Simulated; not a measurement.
# Simulated STM of Cu(100)-(3x1)-Au surface alloy, part 2 of 4

Aim: Tersoff-Hamann images and vacuum spectra of Cu(100)-(3x1)-Au surface alloy.

Plane-wave DFT, PBE-D3(BJ), built-in PAW (the session's first sound run).

So far, work function, upper face (eV): step 2 (relaxing the slab) 4.82.

### 3. Images and spectra

This step: plane-wave DFT, PBE-D3(BJ), built-in PAW; Tersoff-Hamann images.

In the Tersoff-Hamann model the current follows the density of the states between the Fermi level and the bias, at the tip's place. That density is a faint tail, so the mesh is dense, empty bands are added and converged tightly, and narrow windows give the spectrum.

Input file input.yaml:

```yaml
crystal:
  lattice:
    - [7.6579664403, 0.0, 0.0]
    - [0.0, 2.5526554801, 0.0]
    - [0.0, 0.0, 22.779]
  atoms:
    - { symbol: Cu, position: [0.1666666667, 0.5, 0.373150709] }
    - { symbol: Cu, position: [0.5000000017, 0.5, 0.373150709] }
    - { symbol: Cu, position: [0.8333333317, 0.5, 0.373150709] }
    - { symbol: Cu, position: [1.7e-09, 0.0, 0.4523903595] }
    - { symbol: Cu, position: [0.3333333317, 0.0, 0.4523903595] }
    - { symbol: Cu, position: [0.6666666667, 0.0, 0.4523903595] }
    - { symbol: Cu, position: [0.1666666667, 0.5, 0.5306582565] }
    - { symbol: Cu, position: [0.4985276554, 0.5, 0.5307042117] }
    - { symbol: Cu, position: [0.8348056779, 0.5, 0.5307042117] }
    - { symbol: Cu, position: [0.0067159643, 0.0, 0.6084587038] }
    - { symbol: Cu, position: [0.326617369, 0.0, 0.6084587038] }
    - { symbol: Au, position: [0.6666666667, 0.0, 0.6200717157] }
kpoints:
  mp_grid: { grid: [8, 24, 1] }
hamiltonian:
  xc: pbe
  dispersion: d3bj
scf:
  occupations: { method: fermi_dirac, width: 0.05 }
  convergence: { dr2_threshold: 1.0e-09 }
  n_extra_bands: 25
efield:
  axis: 3
  dipole_correction: true
  ramp_position: 0.97
  ramp_width: 0.06
output:
  band_densities:
    - { e_range: [-0.2, 0] }
    - { e_range: [-0.7, 0] }
    - { e_range: [-1.5, 0] }
    - { e_range: [0, 0.2] }
    - { e_range: [0, 0.7] }
    - { e_range: [0, 1.5] }
    - { e_range: [-2.0, -1.8] }
    - { e_range: [-1.8, -1.6] }
    - { e_range: [-1.6, -1.4] }
    - { e_range: [-1.4, -1.2] }
    - { e_range: [-1.2, -1.0] }
    - { e_range: [-1.0, -0.8] }
    - { e_range: [-0.8, -0.6] }
    - { e_range: [-0.6, -0.4] }
    - { e_range: [-0.4, -0.2] }
    - { e_range: [0.2, 0.4] }
    - { e_range: [0.4, 0.6] }
    - { e_range: [0.6, 0.8] }
    - { e_range: [0.8, 1.0] }
    - { e_range: [1.0, 1.2] }
    - { e_range: [1.2, 1.4] }
    - { e_range: [1.4, 1.6] }
    - { e_range: [1.6, 1.8] }
    - { e_range: [1.8, 2.0] }
  band_residual_tolerance: 0.0001
  dos: { projected: true, e_range: [-5, 4] }
  write_potential: true
  write_density: true
  volumetric_format: npy
```

Command:

```console
dft run input.yaml --threads 4 --pin off --max-ram 12288MiB --backend cpu --events-out ev --progress --plain --runs-dir out
```

Numbers of over 12 decimals in the logs are rounded to 6 here.

The log of the run:

```text
[...]
Crystal: 12 atoms, lattice volume = 445.287 Å³
Basis set: ecut = 420 eV, 8745 PW (Γ)
Bands: 139, of which v1, the nominal top of the filled ones, is band 114 counted from 1 (113 counted from 0)
Symmetry: 4 space group operations
[...]
k-points: 65 of 192
[...]
SCF iter   1: F=—  HF=-86027.909847 eV  |F-HF|=—  |Δ(HF+E_count)|=         —  Δρ=2.01e-3  dr2=7.71e-2  ethr=1.77e-3  p=-0.024 e·Å  D=-9.66e-3 V/Å  ΔV_dip=0.22 eV  dr2_dipole=1.12e-5  V_vac-E_F(+/−)=4.67/4.45 eV  ⟨swp⟩=7.4  Hψ=38161  notcnv=0  defer=494
[...]
SCF iter  14: F=-86027.921512 eV  HF=-86027.921512 eV  |F-HF|=1.30e-9  |Δ(HF+E_count)|=   4.03e-9  Δρ=1.28e-7  dr2=4.66e-11  ethr=1.00e-12  p=-0.024 e·Å  D=-9.86e-3 V/Å  ΔV_dip=0.22 eV  dr2_dipole=2.14e-13  V_vac-E_F(+/−)=4.79/4.57 eV  ⟨swp⟩=5.3  Hψ=21907  notcnv=0
SCF 1 converged in 14 iterations: F = -86027.921512 eV  dr2 = 4.66e-11
[...]
SCF converged after 14 iterations
Free energy (F): -86027.921512 eV
[...]
Internal energy: -86027.888028 eV  (E = F + TS)
E sigma→0 (E₀):  -86027.904770 eV
Entropy (-TS):   -0.033484 eV (-2.790 meV/atom)
Fermi energy:    2.589658 eV
Dipole field:    D = -0.009862 V/Å  (p = -0.024268 e·Å, saw-weighted, corrected)
Work function:   Φ+ = 4.7904 eV   Φ− = 4.5658 eV
[...]
--- Band table (eV; the first three rows and the last of 65) ---
  k-point 0: bands = [... 110 lower, 1.1107, 1.1247, 1.1413, 1.1470, 1.1549, 1.9818, 2.1017, 2.1308, ... 21 higher]
  k-point 1: bands = [... 110 lower, 1.0934, 1.1093, 1.1133, 1.1411, 1.1638, 2.0708, 2.1807, 2.2083, ... 21 higher]
  k-point 2: bands = [... 110 lower, 1.0725, 1.1072, 1.1170, 1.1470, 1.1816, 2.2847, 2.3949, 2.4124, ... 21 higher]
  k-point 64: bands = [... 110 lower, 2.8547, 3.0824, 3.5913, 3.6271, 3.7626, 3.7791, 5.0771, 5.0836, ... 21 higher]
--- Band densities, each state counted as filled ---
  window                                       electrons  max residual (eV)  cut levels
  e_range: [-0.2, 0]                            0.802083             1.8e-6           0
  e_range: [-0.7, 0]                            2.781250             1.8e-6           0
  e_range: [-1.5, 0]                           11.343750             2.0e-6           0
  e_range: [0, 0.2]                             0.791667             2.8e-5           0
  e_range: [0, 0.7]                             2.854167             4.9e-5           0
  e_range: [0, 1.5]                             5.666667             4.9e-5           0
  e_range: [-2, -1.8]                           9.697917             1.8e-6           0
  e_range: [-1.8, -1.6]                        12.541667             1.9e-6           0
  e_range: [-1.6, -1.4]                         9.218750             2.0e-6           0
  e_range: [-1.4, -1.2]                         1.916667             2.0e-6           0
  e_range: [-1.2, -1]                           1.322917             1.9e-6           0
  e_range: [-1, -0.8]                           0.760417             2.0e-6           0
  e_range: [-0.8, -0.6]                         0.947917             2.0e-6           0
  e_range: [-0.6, -0.4]                         0.625000             1.7e-6           0
  e_range: [-0.4, -0.2]                         0.781250             1.6e-6           0
  e_range: [0.2, 0.4]                           0.958333             3.0e-5           0
  e_range: [0.4, 0.6]                           0.729167             3.7e-5           0
  e_range: [0.6, 0.8]                           0.750000             4.9e-5           0
  e_range: [0.8, 1]                             0.729167             4.9e-5           0
  e_range: [1, 1.2]                             0.552083             4.6e-5           0
  e_range: [1.2, 1.4]                           0.656250             4.8e-5           0
  e_range: [1.4, 1.6]                           0.864583             4.5e-5           0
  e_range: [1.6, 1.8]                           0.833333             4.3e-5           0
  e_range: [1.8, 2]                             0.458333             4.3e-5           0
```

The job ended after 4.3 min (4 threads of Arm Neoverse V1, shared host; peak memory 4.2 GiB).

This step gave:

| Property | Result |
| --- | --- |
| energy at zero smearing | -86027.9048 eV |
| work function, upper face | 4.790 eV |
| work function, lower face | 4.566 eV |
| dipole along the normal | -0.02427 e·Å |
| decay constant at -0.2 V | 1.152 Å⁻¹ |
| decay constant at -0.7 V | 1.175 Å⁻¹ |
| decay constant at -1.5 V | 1.218 Å⁻¹ |
| decay constant at +0.2 V | 1.114 Å⁻¹ |
| decay constant at +0.7 V | 1.115 Å⁻¹ |
| decay constant at +1.5 V | 1.047 Å⁻¹ |
| step between the vacuum levels | 0.2247 eV |

Tip height over the top atom over a1 and a2. Constant current at the density 2.253e-04 e/Å^3, sample bias +0.7 V.

Ten even steps from '0' (2.84 Å) to '9' (3.19 Å):
```
110000001123456899999865432
110000001123456899999865432
110000001123456889998865432
110000001123456789998765432
110000001122456789998765422
100000000122356789998765322
100000000122356789998765322
100000000112356788988765321
100000000112346788988764321
100000000112356788988765321
100000000122356789998765322
100000000122356789998765322
110000001122456789998765422
110000001123456789998765432
110000001123456889998865432
110000001123456899999865432
110000001123456899999865432
110000001123456899999865432
```
Columns: a1 from 0 to 0.963; rows upwards: a2 from 0 to 0.944.

Tip height over the top atom over a1 and a2. Constant current at the density 5.790e-04 e/Å^3, sample bias +1.5 V.

Ten even steps from '_' (2.85 Å) to '@' (3.20 Å):
```
....____________......::--++**##@@@@@@@@@@##**++--::..
....____________......::--++**##%%@@@@@@%%##**++--::..
..________________....::--==**##%%@@@@@@%%##**==--::..
..________________....::--==**##%%@@@@@@%%##**==--::..
..________________....::--==**##%%@@@@@@%%##**==--::..
..________________....::--==**##%%@@@@@@%%##**==--::..
____________________..::--==++##%%@@@@@@%%##++==--::..
____________________..::--==++##%%%%@@%%%%##++==--::..
____________________..::--==++##%%%%@@%%%%##++==--::..
____________________..::--==++##%%%%@@%%%%##++==--::..
____________________..::--==++##%%@@@@@@%%##++==--::..
..________________....::--==**##%%@@@@@@%%##**==--::..
..________________....::--==**##%%@@@@@@%%##**==--::..
..________________....::--==**##%%@@@@@@%%##**==--::..
..________________....::--==**##%%@@@@@@%%##**==--::..
....____________......::--++**##%%@@@@@@%%##**++--::..
....____________......::--++**##@@@@@@@@@@##**++--::..
....____________......::--++**##@@@@@@@@@@##**++--::..
```
Columns: a1 from 0 to 0.963; rows upwards: a2 from 0 to 0.944.

Tip height over the top atom over a1 and a2. Constant current at the density 1.295e-06 e/Å^3, sample bias -0.7 V.

Values in Å, 12 rows by 16 columns, each cell a mean:
```
4.94 4.92 4.91 4.91 4.92 4.94 4.97 5.01 5.04 5.08 5.09 5.09 5.07 5.04 5.00 4.97
4.94 4.92 4.91 4.91 4.92 4.94 4.97 5.01 5.04 5.07 5.09 5.09 5.07 5.04 5.00 4.97
4.94 4.92 4.91 4.91 4.92 4.94 4.97 5.01 5.04 5.07 5.09 5.09 5.07 5.04 5.00 4.97
4.94 4.92 4.91 4.91 4.92 4.94 4.97 5.01 5.04 5.07 5.09 5.09 5.07 5.04 5.00 4.97
4.94 4.92 4.91 4.91 4.92 4.94 4.97 5.01 5.04 5.07 5.09 5.09 5.07 5.04 5.00 4.97
4.94 4.92 4.91 4.91 4.92 4.94 4.97 5.01 5.04 5.07 5.09 5.09 5.07 5.04 5.00 4.97
4.94 4.92 4.91 4.91 4.92 4.94 4.97 5.01 5.04 5.07 5.09 5.09 5.07 5.04 5.00 4.97
4.94 4.92 4.91 4.91 4.92 4.94 4.97 5.01 5.04 5.07 5.09 5.09 5.07 5.04 5.00 4.97
4.94 4.92 4.91 4.91 4.92 4.94 4.97 5.01 5.04 5.07 5.09 5.09 5.07 5.04 5.00 4.97
4.94 4.92 4.91 4.91 4.92 4.94 4.97 5.01 5.04 5.07 5.09 5.09 5.07 5.04 5.00 4.97
4.94 4.92 4.91 4.91 4.92 4.94 4.97 5.01 5.04 5.07 5.09 5.09 5.07 5.04 5.00 4.97
4.94 4.92 4.91 4.91 4.92 4.94 4.97 5.01 5.04 5.08 5.09 5.09 5.07 5.04 5.00 4.97
```
Columns: a1 from 0 to 0.963; rows upwards: a2 from 0 to 0.944.

Tip height over the top atom over a1 and a2. Constant current at the density 1.662e-06 e/Å^3, sample bias -1.5 V.

Ten even steps from '0' (4.91 Å) to '9' (5.09 Å):
```
110000001123567899999876532
110000001123567899999876532
110000001123467899999876432
110000001123467899999876432
110000001123467899999876432
110000001123467899999876432
110000001123467899999876432
110000001123467899999876432
110000001123467899999876432
110000001123467899999876432
110000001123467899999876432
110000001123467899999876432
110000001123467899999876432
110000001123467899999876432
110000001123467899999876432
110000001123567899999876532
110000001123567899999876532
110000001123567899999876532
```
Columns: a1 from 0 to 0.963; rows upwards: a2 from 0 to 0.944.

Density over a1 and a2. Constant height 5 Å over the top atom, sample bias +0.7 V.

Ten even steps from '0' (1.96 × 1e-6 e/Å³) to '9' (3.40 × 1e-6 e/Å³):
```
110000001123467899999876432
110000001123467899999876432
110000001123467899999876432
110000001123467899999876432
110000001123467899999876432
110000001123467899999876432
110000001123467899999876432
110000001123467899999876432
110000001123467899999876432
110000001123467899999876432
110000001123467899999876432
110000001123467899999876432
110000001123467899999876432
110000001123467899999876432
110000001123467899999876432
110000001123467899999876432
110000001123467899999876432
110000001123467899999876432
```
Columns: a1 from 0 to 0.963; rows upwards: a2 from 0 to 0.944.

Table of local density of states 4 A over the top atom by energy, zero at the Fermi level; values in e/(Å³ eV):

| energy (eV) | mean over the cell | over Au (atom 12) | over Cu (atom 10) |
| --- | --- | --- | --- |
| -1.90 | 1.1e-5 | 1.4e-5 | 9.9e-6 |
| -1.70 | 9.3e-6 | 1.3e-5 | 8.5e-6 |
| -1.50 | 7.3e-6 | 1.0e-5 | 6.2e-6 |
| -1.30 | 7.8e-6 | 9.8e-6 | 7.1e-6 |
| -1.10 | 6.9e-6 | 9.5e-6 | 6.0e-6 |
| -0.90 | 5.9e-6 | 8.3e-6 | 5.1e-6 |
| -0.70 | 7.1e-6 | 1.2e-5 | 5.0e-6 |
| -0.50 | 1.6e-5 | 2.2e-5 | 1.4e-5 |
| -0.30 | 2.0e-5 | 2.8e-5 | 1.7e-5 |
| -0.10 | 2.9e-5 | 3.8e-5 | 2.5e-5 |
| 0.10 | 4.1e-5 | 5.4e-5 | 3.5e-5 |
| 0.30 | 2.8e-5 | 4.3e-5 | 2.1e-5 |
| 0.50 | 2.9e-5 | 3.3e-5 | 2.7e-5 |
| 0.70 | 3.3e-5 | 4.7e-5 | 2.7e-5 |
| 0.90 | 4.8e-5 | 6.5e-5 | 4.1e-5 |
| 1.10 | 5.8e-5 | 7.7e-5 | 5.0e-5 |
| 1.30 | 8.6e-5 | 1.3e-4 | 6.6e-5 |
| 1.50 | 1.2e-4 | 1.5e-4 | 1.1e-4 |
| 1.70 | 8.9e-5 | 1.1e-4 | 8.3e-5 |
| 1.90 | 1.4e-4 | 1.9e-4 | 1.3e-4 |

States from -0.2 to 0 eV. Table of planar mean of the window's density by height over the top atom:

| height over the top atom (Å) | planar mean of the window's density (e/Å³) |
| --- | --- |
| 1.50 | 0.00132 |
| 1.75 | 8.1e-4 |
| 2.00 | 4.9e-4 |
| 2.25 | 2.9e-4 |
| 2.50 | 1.7e-4 |
| 2.75 | 9.7e-5 |
| 3.00 | 5.6e-5 |
| 3.25 | 3.2e-5 |
| 3.50 | 1.8e-5 |
| 3.75 | 1.0e-5 |
| 4.00 | 5.7e-6 |
| 4.25 | 3.2e-6 |
| 4.50 | 1.8e-6 |
| 4.75 | 1.0e-6 |
| 5.00 | 5.6e-7 |
| 5.25 | 3.1e-7 |
| 5.50 | 1.7e-7 |
| 5.75 | 9.6e-8 |
| 6.00 | 5.3e-8 |
| 6.25 | 3.0e-8 |
| 6.50 | 1.6e-8 |
| 6.75 | 8.9e-9 |
| 7.00 | 4.8e-9 |

Projected DOS per atom over height of the atomic layer and energy from the Fermi level. Layers: Cu3 Cu3 Cu3 Cu2Au from below.

Values in states/eV, 22 rows by 4 columns, each cell a mean:
```
0.26 0.14 0.12 0.23
0.24 0.09 0.09 0.14
0.06 0.07 0.07 0.07
0.08 0.10 0.10 0.08
0.11 0.13 0.13 0.11
0.14 0.17 0.16 0.14
0.15 0.17 0.17 0.15
0.19 0.22 0.22 0.19
0.21 0.21 0.21 0.21
0.27 0.27 0.26 0.26
0.33 0.26 0.28 0.30
0.35 0.28 0.29 0.31
0.79 0.40 0.40 0.69
5.25 3.44 3.28 3.57
5.23 3.08 3.71 4.02
4.75 2.98 3.01 3.53
3.23 3.35 3.47 2.97
2.11 2.72 2.87 1.74
1.56 2.47 2.00 1.71
1.04 2.95 2.19 1.37
0.69 1.86 1.69 1.65
0.42 0.90 1.09 1.14
```
Columns: height of the atomic layer (Å) from 8.5 to 13.9; rows upwards: energy from the Fermi level (eV) from -4.97 to 3.92.

Band density in the ca plane at fractional y = 0.000, with atoms of Cu and Au within 0.2 Å of it.

Ten steps, logarithmic in the rise over the least value, from '0' (0.00 Å⁻³) to '9' (0.11 Å⁻³), each cell a mean:
```
00112222223686432222367543210000000000000000
00112232222343322222234332110000000000000000
00112332222222222222233332110000000000000000
00112332222222222222223333210000000000000000
00112232222333222221123433210000000000000000
00112222223565332211245444321000000000000000
00112222223797432211356644321000000000000000
00112222223686432211355544321000000000000000
00112232222343332221134443311000000000000000
00112332222222222222223333210000000000000000
00112332222222222222223332210000000000000000
00112232222333222222233332110000000000000000
00112232223565332222256432210000000000000000
00112222223797432221489643210000000000000000
00112232223686332222478543210000000000000000
00112233222343222222355332110000000000000000
00112333222222222222233332110000000000000000
00112333222222222222233332110000000000000000
00112333222332222222344332110000000000000000
00112233223565322222367443210000000000000000
00112222223797432221489643210000000000000000
```
Columns run along c (16.0 Å, from fractional 0.26 to 0.97 of the cell), rows up along a (7.7 Å). Atoms in or near the plane, at fractional coordinates: Cu at (0.45, 0.00), Cu at (0.45, 0.33), Cu at (0.45, 0.67), Cu at (0.61, 0.01), Cu at (0.61, 0.33), Au at (0.62, 0.67).

Band density in the ca plane at fractional y = 0.000, with atoms of Cu and Au within 0.2 Å of it.

Values in Å⁻³, 11 rows by 16 columns, each cell a mean:
```
0.00 0.01 0.01 0.01 0.09 0.01 0.01 0.03 0.05 0.01 0.00 0.00 0.00 0.00 0.00 0.00
0.00 0.01 0.01 0.01 0.01 0.01 0.01 0.01 0.01 0.01 0.00 0.00 0.00 0.00 0.00 0.00
0.00 0.01 0.01 0.01 0.03 0.01 0.01 0.01 0.02 0.01 0.00 0.00 0.00 0.00 0.00 0.00
0.00 0.00 0.01 0.01 0.20 0.02 0.01 0.02 0.05 0.02 0.00 0.00 0.00 0.00 0.00 0.00
0.00 0.01 0.01 0.01 0.03 0.01 0.01 0.01 0.02 0.01 0.00 0.00 0.00 0.00 0.00 0.00
0.00 0.01 0.01 0.01 0.01 0.01 0.01 0.01 0.01 0.01 0.00 0.00 0.00 0.00 0.00 0.00
0.00 0.01 0.01 0.01 0.08 0.01 0.01 0.03 0.05 0.01 0.00 0.00 0.00 0.00 0.00 0.00
0.00 0.01 0.01 0.01 0.18 0.02 0.01 0.07 0.11 0.01 0.00 0.00 0.00 0.00 0.00 0.00
0.00 0.01 0.01 0.01 0.01 0.01 0.01 0.01 0.02 0.01 0.00 0.00 0.00 0.00 0.00 0.00
0.00 0.01 0.01 0.01 0.01 0.01 0.01 0.01 0.02 0.01 0.00 0.00 0.00 0.00 0.00 0.00
0.00 0.01 0.01 0.01 0.17 0.02 0.01 0.07 0.11 0.01 0.00 0.00 0.00 0.00 0.00 0.00
```
Columns run along c (16.0 Å, from fractional 0.26 to 0.97 of the cell), rows up along a (7.7 Å). Atoms in or near the plane, at fractional coordinates: Cu at (0.45, 0.00), Cu at (0.45, 0.33), Cu at (0.45, 0.67), Cu at (0.61, 0.01), Cu at (0.61, 0.33), Au at (0.62, 0.67).

Band density in the ca plane at fractional y = 0.000, with atoms of Cu and Au within 0.2 Å of it.

Values in Å⁻³, 11 rows by 16 columns, each cell a mean:
```
0.0 0.0 0.0 0.0 0.4 0.0 0.0 0.2 0.3 0.0 0.0 0.0 0.0 0.0 0.0 0.0
0.0 0.0 0.0 0.0 0.0 0.0 0.0 0.0 0.0 0.0 0.0 0.0 0.0 0.0 0.0 0.0
0.0 0.0 0.0 0.0 0.1 0.0 0.0 0.0 0.1 0.0 0.0 0.0 0.0 0.0 0.0 0.0
0.0 0.0 0.0 0.0 1.0 0.1 0.0 0.1 0.1 0.0 0.0 0.0 0.0 0.0 0.0 0.0
0.0 0.0 0.0 0.0 0.1 0.0 0.0 0.0 0.1 0.0 0.0 0.0 0.0 0.0 0.0 0.0
0.0 0.0 0.0 0.0 0.0 0.0 0.0 0.0 0.0 0.0 0.0 0.0 0.0 0.0 0.0 0.0
0.0 0.0 0.0 0.0 0.4 0.0 0.0 0.2 0.3 0.0 0.0 0.0 0.0 0.0 0.0 0.0
0.0 0.0 0.0 0.0 0.9 0.1 0.0 0.5 0.8 0.0 0.0 0.0 0.0 0.0 0.0 0.0
0.0 0.0 0.0 0.0 0.0 0.0 0.0 0.1 0.1 0.0 0.0 0.0 0.0 0.0 0.0 0.0
0.0 0.0 0.0 0.0 0.0 0.0 0.0 0.0 0.1 0.0 0.0 0.0 0.0 0.0 0.0 0.0
0.0 0.0 0.0 0.0 0.9 0.1 0.0 0.5 0.8 0.0 0.0 0.0 0.0 0.0 0.0 0.0
```
Columns run along c (16.0 Å, from fractional 0.26 to 0.97 of the cell), rows up along a (7.7 Å). Atoms in or near the plane, at fractional coordinates: Cu at (0.45, 0.00), Cu at (0.45, 0.33), Cu at (0.45, 0.67), Cu at (0.61, 0.01), Cu at (0.61, 0.33), Au at (0.62, 0.67).

By hand: a state at energy E under a flat barrier decays with κ = 0.512 √(barrier in eV) Å⁻¹. For the window at +0.2 V the mean barrier is 4.79 − (+0.10) = 4.69 eV, so κ = 1.11 Å⁻¹ for states at the zone centre; the fit gives 1.11 Å⁻¹. The two agree.

Over the biases and setpoints the corrugation runs from 0.17 to 0.35 Å.

(Continued in part 3 of 4.)

[Logs are printed without paths, hosts, clocks, repeated set-up lines and the standing remarks that a program may print on its own settings, such as how far it seeks lower states.]

[Hosts, paths, dates, database ids (printed as entryN), source tags and the programs' standing remarks are cut or masked in the printed files.]
